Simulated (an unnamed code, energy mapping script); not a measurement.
# TiBr2 in the CdI2 structure: exchange couplings from total energies

Aim: the exchange couplings of TiBr2 in the CdI2 structure from the energies of a few collinear orders, and the ordering temperature that they give.

Calculated with the unnamed code; PBE with U = 0.6 eV on Ti d, ortho-atomic projectors; plane waves, U on orthogonalised atomic orbitals unless named otherwise, collinear spin, no spin–orbit coupling.

## Step 1: Set-up

Symmetry: P-3m1, No. 164, trigonal system. Conventional cell: a = 3.855 Å, b = 3.855 Å, c = 5.937 Å, α = 90.00°, β = 90.00°, γ = 120.00°. Nearest to Ti lie 6 Br at 2.69 Å. Br has 3 Ti at 2.69 Å nearest. CdI2 prototype, lattice guessed from radii. Farther neighbours and most contacts between anions are not listed.

This cell was built for the study (CdI2 prototype, lattice guessed from radii), not taken from an experiment; the compound need not form in this structure.

The cell was relaxed beforehand in the unnamed code under PBEsol with U = 3 eV on Ti d, ortho-atomic projectors, D3(BJ) dispersion, from parallel moments.

The U corrects the self-interaction that lets semilocal functionals spread d and f electrons too far. Its value here is typed, not computed.

## Step 2: Probe run

One run in the crystal's own cell, under PBE with U = 2.4 eV on Ti d, ortho-atomic projectors, shows which elements keep a moment. Transition or f elements with 0.3 μB or more enter the spin model; moments induced on other atoms do not.

Contents of input.yaml:

```yaml
crystal:
  lattice:
    - [3.855126754, 0.0, 0.0]
    - [-1.927563377, 3.338637704, 0.0]
    - [0.0, 0.0, 5.936630439]
  atoms:
    - { symbol: Ti, position: [0.0, 0.0, 0.0], spin: 1.0 }
    - { symbol: Br, position: [0.333333333, 0.666666667, 0.253661965] }
    - { symbol: Br, position: [0.666666667, 0.333333333, 0.746338035] }
magnetization:
  spin_polarized: true
kpoints:
  mp_grid: { grid: [8, 8, 5] }
hamiltonian:
  xc: pbe
  hubbard:
    sites: [{ species: Ti, l: d, u_eff: 2.4 }]
    projectors: ortho-atomic
scf:
  occupations: { method: fermi_dirac, width: 0.05 }
output:
  eigenvalues: true
```

On the command line:

```console
$ dft run input.yaml --threads 4 --pin off --max-ram 8192MiB --backend cpu --events-out ev --progress --plain --runs-dir out
```

Numbers of over 12 decimals in the logs are rounded to 6 here.

What it wrote:

```text
Engine: dft, aarch64-unknown-linux-gnu
Pseudopotentials: kind: paw
Pseudopotential: Ti, paw, valence charge 12, recommended cutoff 420 eV (normal), Ti.paw
Pseudopotential: Br, paw, valence charge 7, recommended cutoff 420 eV (normal), Br.paw
Functional definition: PBE
  parameter kappa = 0.804
  parameter beta = 0.066725
  exchange = pbe_x(kappa = kappa, mu = beta*pi^2/3)
  correlation = pbe_c(beta = beta)
Crystal: 3 atoms, lattice volume = 76.410 Å³
Basis set: ecut = 420 eV, 1495 PW (Γ)
Bands: 18, of which v1, the nominal top of the filled ones, is band 13 counted from 1 (12 counted from 0)
Symmetry: 12 space group operations
Space group: P-3m1 (ITA 164), of the structure as read, at distance tolerance 4.2e-5 Å
Magnetic group: BNS 164.85 (UNI 1315), of the structure as read, at distance tolerance 4.2e-5 Å
k-points: 40 of 320
Non-local potential: Ti, projectors of the file, l = 0: 3, l = 1: 2, l = 2: 3, l = 3: 1
Non-local potential: Br, projectors of the file, l = 0: 2, l = 1: 2, l = 2: 2
PAW form: soft (Blöchl's): semilocal exchange-correlation on the pseudo side does not see the compensation charge
PAW one-centre angular grid: Ti, 590 points (default); XC on 64 Gauss nodes
PAW one-centre angular grid: Br, 110 points (default); XC on 64 Gauss nodes
Initial density: superposition of atomic densities (chi_scale 0.1, normalization cell, long waves kept (reshape's long-wave potential 0.07 eV rms))
Starting moments: Σ|m| = 1 μB on 1 of 3 sites
Initial wavefunctions: pseudopotential atomic-orbital guess
Functional: x = pbe(κ = 0.804, μ = 0.219515), c = pbe(β = 0.066725)
SCF iter   1: F=—  HF=-8070.959737 eV  |F-HF|=—  |Δ(HF+E_count)|=         —  Δρ=1.09e-1 (↑1.09e-1 ↓3.94e-2)  dr2=3.59e1  dr2_m=1.08e0  M=2.037 μB ∫|m|=2.543 μB  β_m=1.00  ethr=3.10e-3  ⟨swp⟩=6.1  Hψ=7445  notcnv=0
preconditioner: auto → Kerker (q_TF=auto, 2.280 Å⁻¹)  [metal: Δε(μ)=0.008 eV  Ē_g=6.940 eV  σ=0.050 eV  W_gap=0.04  n_scr=22 (ndim 8)  ℏωp=18.0 eV  f_vac=0.006  D(μ)=4.44/eV (n_scr^D=36)]
spin=Collinear: Kerker preconditioning applied to the charge; magnetization (m = ρ↑ − ρ↓) channel mixes plain (no charge-response kernel on spin).
SCF iter   2: F=—  HF=-8067.708300 eV  |F-HF|=—  |Δ(HF+E_count)|=    3.25e0  Δρ=2.12e-2 (↑2.12e-2 ↓1.82e-2)  dr2=3.26e0  dr2_m=6.72e-2  M=2.000 μB ∫|m|=2.241 μB  β_m=0.30  ethr=3.10e-3  ⟨swp⟩=3.0  Hψ=3876  notcnv=0
SCF iter   3: F=—  HF=-8067.621706 eV  |F-HF|=—  |Δ(HF+E_count)|=   8.66e-2  Δρ=2.06e-2 (↑2.06e-2 ↓1.18e-2)  dr2=1.53e0  dr2_m=7.91e-2  M=2.000 μB ∫|m|=2.177 μB  β_m=0.30  ethr=3.10e-3  ⟨swp⟩=2.0  Hψ=2133  notcnv=0
[...]
SCF iter  14: F=-8068.043880 eV  HF=-8068.043880 eV  |F-HF|=6.63e-8  |Δ(HF+E_count)|=   5.52e-7  Δρ=4.78e-6 (↑4.78e-6 ↓3.51e-6)  dr2=4.80e-8  dr2_m=2.72e-9  M=2.000 μB ∫|m|=2.075 μB  β_m=0.98  ethr=3.85e-10  ⟨swp⟩=5.0  Hψ=5815  notcnv=0
SCF iter  15: F=-8068.043880 eV  HF=-8068.043880 eV  |F-HF|=1.20e-8  |Δ(HF+E_count)|=   7.53e-8  Δρ=1.10e-6 (↑1.10e-6 ↓1.09e-6)  dr2=5.25e-9  dr2_m=6.79e-11  M=2.000 μB ∫|m|=2.075 μB  ethr=1.85e-10  ⟨swp⟩=1.1  Hψ=4201  notcnv=0
SCF 1 converged in 15 iterations: F = -8068.043880 eV  dr2 = 5.25e-9
[...]
Symmetry: 4 space group operations
k-points: 93 of 320
[...]
Starting moments: Σ|m| = 1 μB on 1 of 3 sites; this step starts from the density that it was given
[...]
spin=Collinear: Resta preconditioning applied to the charge; magnetization (m = ρ↑ − ρ↓) channel mixes plain (no charge-response kernel on spin).
[...]
SCF 2 converged in 4 iterations: F = -8068.043880 eV  dr2 = 1.66e-8
an SCF along what the orbitals of the run's state read of its open shells (or to have them read: on a GPU, or by another smearing), with 8 of the crystal's symmetry operations given up (93 k-points in place of 40), reached no lower state that the run goes on to. This is no proof of a minimum
SCF converged after 15 iterations
an eigenvalue changed by more than its tolerance at an iteration that met the thresholds in force, so the SCF went on 1 time: the last check found none over its tolerance
Magnetization: 2.0000 μB (14.0000 up, 12.0000 down)
Absolute magnetization: 2.0733 μB (∫|ρ↑−ρ↓|, with the PAW one-centre terms)
Spin contamination: 0.0064 ħ² per cell (⟨S²⟩ above its minimum at these occupations)
Per-site moments (μB) at R_I (Å): [(1.610074, 1.108522), (-0.00543366, 1.108522), (-0.00543366, 1.108522)]
Free energy (F): -8068.043880 eV
Harris-Foulkes:  -8068.043880 eV  (|F-HF|=1.20e-8)
Internal energy: -8068.043880 eV  (E = F + TS)
E sigma→0 (E₀):  -8068.043880 eV
Fermi energy:    7.659239 eV
--- Per-component energies (eV) ---
  E_band       = -244.436947
  E_kinetic    = 540.858275
  E_local      = -1787.387114  (includes V_loc(G=0)·N_el)
  E_nonlocal   = 154.424156
  E_hartree    = 687.907943
  E_xc         = -626.608153
  E_vxc        = -329.179881  (∫ρ·V_xc dr)
  E_hubbard    = 0.857286  (on-site DFT+U / exact-exchange correction)
  E_vhub       = -1.564061  (the Hubbard potential's part of the band-sum identity)
  E_paw        = -5543.490293  (= ΣΔE_a)
  E_vpaw       = -197.403569  (= ΣTr[D̂ρ^β])
  E_aug_tail   = 0.000130  (compensation charges beyond the density's cutoff)
  E_ewald      = -1494.606108
  E_smearing   = -0.000000  (= −TS)
  E_closure    = -0.000000  (closes the sum)
  Σ components = -8068.043880   (vs F -8068.043880, Δ=0.00e0)
--- Band table (eV; the first three rows and the last of 80) ---
  k-point 0 ↑: bands = [... 9 lower, 4.3056, 4.3056, 4.6859, 5.7632, 5.7632, 8.5710, 9.5193, 9.6635, ... 1 higher]
  k-point 1 ↑: bands = [... 9 lower, 4.1712, 4.2456, 4.2456, 5.7557, 5.7557, 8.5595, 9.7380, 9.7380, ... 1 higher]
  k-point 2 ↑: bands = [... 9 lower, 3.2417, 4.1398, 4.1398, 5.7435, 5.7435, 8.5419, 9.8634, 9.8634, ... 1 higher]
  k-point 39 ↓: bands = [... 9 lower, 2.6928, 3.5763, 3.6704, 9.5988, 10.4179, 10.5757, 10.7732, 10.9461, ... 1 higher]
Occupation matrices written to <dir>
```

It took 9.8 s on 4 threads of Arm Neoverse V2, shared host; peak memory 0.81 GiB; 37 s of CPU time.

Spin moment in the sphere by atom:

```tsv
atom	spin moment in the sphere (μB)
Ti1	1.61
Br2	-0.01
Br3	-0.01
```

The run ends ferromagnetic; Ti carries the moments.

## Step 3: Seed run in the crystal's own cell

A corrected shell can settle in several orbital fillings. One parallel run, with an occupation width a fifth wider than the orders use, therefore is to supply the occupation matrices. All orders start from them.

Changes to input.yaml since step 2:

```diff
@@ -16,6 +16,6 @@
   hubbard:
-    sites: [{ species: Ti, l: d, u_eff: 2.4 }]
+    sites: [{ species: Ti, l: d, u_eff: 0.6 }]
     projectors: ortho-atomic
 scf:
-  occupations: { method: fermi_dirac, width: 0.05 }
+  occupations: { method: fermi_dirac, width: 0.06 }
 output:
```

What it wrote:

```text
[...]
Crystal: 3 atoms, lattice volume = 76.410 Å³
Basis set: ecut = 420 eV, 1495 PW (Γ)
Bands: 18, of which v1, the nominal top of the filled ones, is band 13 counted from 1 (12 counted from 0)
Symmetry: 12 space group operations
[...]
k-points: 40 of 320
[...]
Starting moments: Σ|m| = 1 μB on 1 of 3 sites
[...]
SCF iter   1: F=—  HF=-8073.562187 eV  |F-HF|=—  |Δ(HF+E_count)|=         —  Δρ=1.21e-1 (↑1.21e-1 ↓5.62e-2)  dr2=5.15e1  dr2_m=9.36e-1  M=2.045 μB ∫|m|=2.328 μB  β_m=1.00  ethr=3.10e-3  ⟨swp⟩=6.2  Hψ=7463  notcnv=0
[...]
SCF iter  15: F=-8068.763143 eV  HF=-8068.763143 eV  |F-HF|=4.74e-9  |Δ(HF+E_count)|=   8.23e-8  Δρ=2.61e-6 (↑2.61e-6 ↓4.83e-7)  dr2=2.72e-9  dr2_m=1.19e-9  M=2.000 μB ∫|m|=2.078 μB  ethr=2.08e-10  ⟨swp⟩=1.1  Hψ=4300  notcnv=0
SCF 1 converged in 15 iterations: F = -8068.763143 eV  dr2 = 2.72e-9
[...]
SCF converged after 15 iterations
Magnetization: 2.0000 μB (14.0000 up, 12.0000 down)
Absolute magnetization: 2.0780 μB (∫|ρ↑−ρ↓|, with the PAW one-centre terms)
[...]
Per-site moments (μB) at R_I (Å): [(1.572352, 1.108522), (-0.0037584, 1.108522), (-0.0037584, 1.108522)]
Free energy (F): -8068.763143 eV
[...]
Internal energy: -8068.757019 eV  (E = F + TS)
E sigma→0 (E₀):  -8068.760081 eV
Entropy (-TS):   -0.006124 eV (-2.041 meV/atom)
Fermi energy:    7.777478 eV
[...]
--- Band table (eV; the first three rows and the last of 80) ---
  k-point 0 ↑: bands = [... 9 lower, 4.2448, 4.2448, 4.6114, 6.7696, 6.7696, 7.8455, 9.2611, 9.2611, ... 1 higher]
  k-point 1 ↑: bands = [... 9 lower, 4.0940, 4.1837, 4.1837, 6.7619, 6.7619, 7.8484, 9.3369, 9.3369, ... 1 higher]
  k-point 2 ↑: bands = [... 9 lower, 3.1160, 4.0775, 4.0775, 6.7492, 6.7492, 7.8423, 9.4637, 9.4637, ... 1 higher]
  k-point 39 ↓: bands = [... 9 lower, 2.6399, 3.4592, 3.5496, 8.9783, 9.7685, 9.9862, 10.2125, 10.4503, ... 1 higher]
Occupation matrices written to <dir>
```

Run time: 2.2 s. Hardware: 4 threads; peak memory 0.41 GiB.

Read from the output:

```
final state                       : ferromagnetic
electrons in the corrected shells : 2.825 e
largest moment                    : 1.572 μB
```

## Step 4: Order 1: parallel, cell A of 6 atoms

Each cell gets its own parallel run on the same mesh, so that most of the mesh error cancels in the differences.

Contents of input.yaml:

```yaml
crystal:
  lattice:
    - [-3.855126754, 0.0, 0.0]
    - [0.0, 0.0, -5.936630439]
    - [0.0, -6.677275408, 0.0]
  atoms:
    - { symbol: Ti, position: [0.5, 0.0, 0.5], spin: 1.0 }
    - { symbol: Ti, position: [0.0, 0.0, 0.0], spin: 1.0 }
    - { symbol: Br, position: [0.500000001, 0.746338035, 0.166666666] }
    - { symbol: Br, position: [0.0, 0.746338035, 0.666666666] }
    - { symbol: Br, position: [0.0, 0.253661965, 0.333333334] }
    - { symbol: Br, position: [0.499999999, 0.253661965, 0.833333334] }
magnetization:
  spin_polarized: true
kpoints:
  mp_grid: { grid: [7, 5, 4] }
hamiltonian:
  xc: pbe
  hubbard:
    sites:
      - { species: Ti, l: d, u_eff: 0.6 }
      - { site: 0, l: d, u_eff: 0.6, starting_ns: [{ spin: up, occupation_matrix: ti1_major }, { spin: down, occupation_matrix: ti1_minor }] }
      - { site: 1, l: d, u_eff: 0.6, starting_ns: [{ spin: up, occupation_matrix: ti1_major }, { spin: down, occupation_matrix: ti1_minor }] }
    projectors: ortho-atomic
    occupation_matrices:
      ti1_major:
        matrix:
          - [0.166, 0.0, 0.0, 0.0, 0.0]
          - [0.0, 0.526, 0.0, 0.0, -0.368]
          - [0.0, 0.0, 0.526, -0.368, 0.0]
          - [0.0, 0.0, -0.368, 0.587, 0.0]
          - [0.0, -0.368, 0.0, 0.0, 0.587]
      ti1_minor:
        matrix:
          - [0.044, 0.0, 0.0, 0.0, 0.0]
          - [0.0, 0.112, 0.0, 0.0, 0.055]
          - [0.0, 0.0, 0.112, 0.055, 0.0]
          - [0.0, 0.0, 0.055, 0.082, 0.0]
          - [0.0, 0.055, 0.0, 0.0, 0.082]
scf:
  occupations: { method: fermi_dirac, width: 0.05 }
output:
  eigenvalues: true
  write_density: true
  write_potential: true
  elf: true
  volumetric_format: npy
```

What it wrote:

```text
[...]
Crystal: 6 atoms, lattice volume = 152.819 Å³
Basis set: ecut = 420 eV, 2989 PW (Γ)
Bands: 33, of which v1, the nominal top of the filled ones, is band 26 counted from 1 (25 counted from 0)
Symmetry: 8 space group operations
[...]
k-points: 44 of 140
[...]
Starting moments: Σ|m| = 2 μB on 2 of 6 sites
[...]
SCF iter   1: F=—  HF=-16147.337514 eV  |F-HF|=—  |Δ(HF+E_count)|=         —  Δρ=1.24e-1 (↑1.24e-1 ↓5.60e-2)  dr2=1.05e2  dr2_m=2.11e0  M=4.299 μB ∫|m|=4.721 μB  β_m=1.00  ethr=3.10e-3  ⟨swp⟩=8.1  Hψ=13817  notcnv=0
[...]
SCF iter  15: F=-16137.524839 eV  HF=-16137.524839 eV  |F-HF|=1.75e-8  |Δ(HF+E_count)|=   1.82e-7  Δρ=1.66e-6 (↑1.66e-6 ↓1.20e-6)  dr2=1.44e-8  dr2_m=4.74e-10  M=4.000 μB ∫|m|=4.155 μB  ethr=1.92e-10  ⟨swp⟩=6.7  Hψ=9436  notcnv=0
SCF 1 converged in 15 iterations: F = -16137.524839 eV  dr2 = 1.44e-8
[...]
SCF converged after 15 iterations
Magnetization: 4.0000 μB (28.0000 up, 24.0000 down)
Absolute magnetization: 4.1551 μB (∫|ρ↑−ρ↓|, with the PAW one-centre terms)
[...]
Per-site moments (μB) at R_I (Å): [(1.572733, 1.108522), (1.572733, 1.108522), (-0.00366449, 1.108522), (-0.00366449, 1.108522), (-0.00366449, 1.108522), (-0.00366449, 1.108522)]
Free energy (F): -16137.524839 eV
[...]
Internal energy: -16137.519081 eV  (E = F + TS)
E sigma→0 (E₀):  -16137.521960 eV
Entropy (-TS):   -0.005758 eV (-0.960 meV/atom)
Fermi energy:    7.776856 eV
[...]
--- Specified on-site occupations, and those of the state reported ---
  electrons in the specified blocks: 5.6480 specified, 5.6485 found
  site 1 (l=d) ↑: largest change of an orbital's occupation 0.0061; electrons 2.3920 specified, 2.3927 found; spectral distance 0.0081
[...]
site 1 (l=d) ↓: largest change of an orbital's occupation 0.0005; electrons 0.4320 specified, 0.4316 found; spectral distance 0.0008
[...]
--- Band table (eV; the first three rows and the last of 88) ---
  k-point 0 ↑: bands = [... 22 lower, 4.2450, 4.6119, 6.5612, 6.7677, 6.7679, 7.6283, 7.8549, 8.2372, ... 3 higher]
  k-point 1 ↑: bands = [... 22 lower, 4.0531, 4.4792, 6.6124, 6.7877, 6.9411, 7.5279, 7.9356, 8.2058, ... 3 higher]
  k-point 2 ↑: bands = [... 22 lower, 4.0499, 4.0499, 6.7219, 6.7219, 7.2674, 7.2674, 8.0743, 8.0743, ... 3 higher]
  k-point 43 ↓: bands = [... 22 lower, 3.6201, 3.8032, 8.6117, 8.7240, 9.6977, 9.8036, 9.8550, 9.9132, ... 3 higher]
Occupation matrices written to <dir>
```

Run time: 10 s. Hardware: 4 threads; peak memory 0.72 GiB.

Spin moment in the sphere by atom:

```tsv
atom	spin moment in the sphere (μB)
Ti1	1.57
Ti2	1.57
Br3	0.00
Br4	0.00
Br5	0.00
Br6	0.00
```

The run ends ferromagnetic.

Spin density in the bc plane at fractional x = 0.000, with atoms of Ti and Br within 0.2 Å of it.

Ten even steps from '0' (0.0 e/Å³) to '9' (1.3 e/Å³), each cell a mean:
```
8400000000000004
3310000000000000
0100000000000000
0000000000000000
0000000000000000
0000000000000000
0000000000000000
0000000000000000
0000000000000000
0000000000000000
0000000000000000
0000000000000000
0000000000000000
0000000000000000
0000000000000012
4000000000000026
9300000000000017
```
Columns run along b (5.9 Å), rows up along c (6.7 Å). Atoms in or near the plane, at fractional coordinates: Ti at (0.00, 0.00), Br at (0.75, 0.67), Br at (0.25, 0.33).

ELF in the bc plane at fractional x = 0.000, with atoms of Ti and Br within 0.2 Å of it. It is the smooth field of the valence electrons, not physical close to the nuclei.

Ten even steps from '0' (0.00) to '9' (0.89), each cell a mean:
```
3730000000000045
7731000001344113
1221000015899730
1110000048999984
2000000069932697
3000000179700397
2000000059943797
1135542027999984
1478987202677641
3798799710122211
5882049930000001
5871049940000001
3897689820000001
1489998500000111
2125774100000135
5510110000000168
0530000000000153
```
Columns run along b (5.9 Å), rows up along c (6.7 Å). Atoms in or near the plane, at fractional coordinates: Ti at (0.00, 0.00), Br at (0.75, 0.67), Br at (0.25, 0.33).

(Continued in part 2 of 3.)

[Logs and program files are shortened in this print: banners, set-up blocks, solver, clock and traceback lines can be left out without a mark of their own.]

[Logs are printed without paths, hosts, clocks, repeated set-up lines and the standing remarks that a program may print on its own settings, such as how far it seeks lower states.]

[Hosts, paths, dates, database ids (printed as entryN), source tags and the programs' standing remarks are cut or masked in the printed files.]

[Where a cell is said to come from a database of computed structures, the database is the Materials Project.]
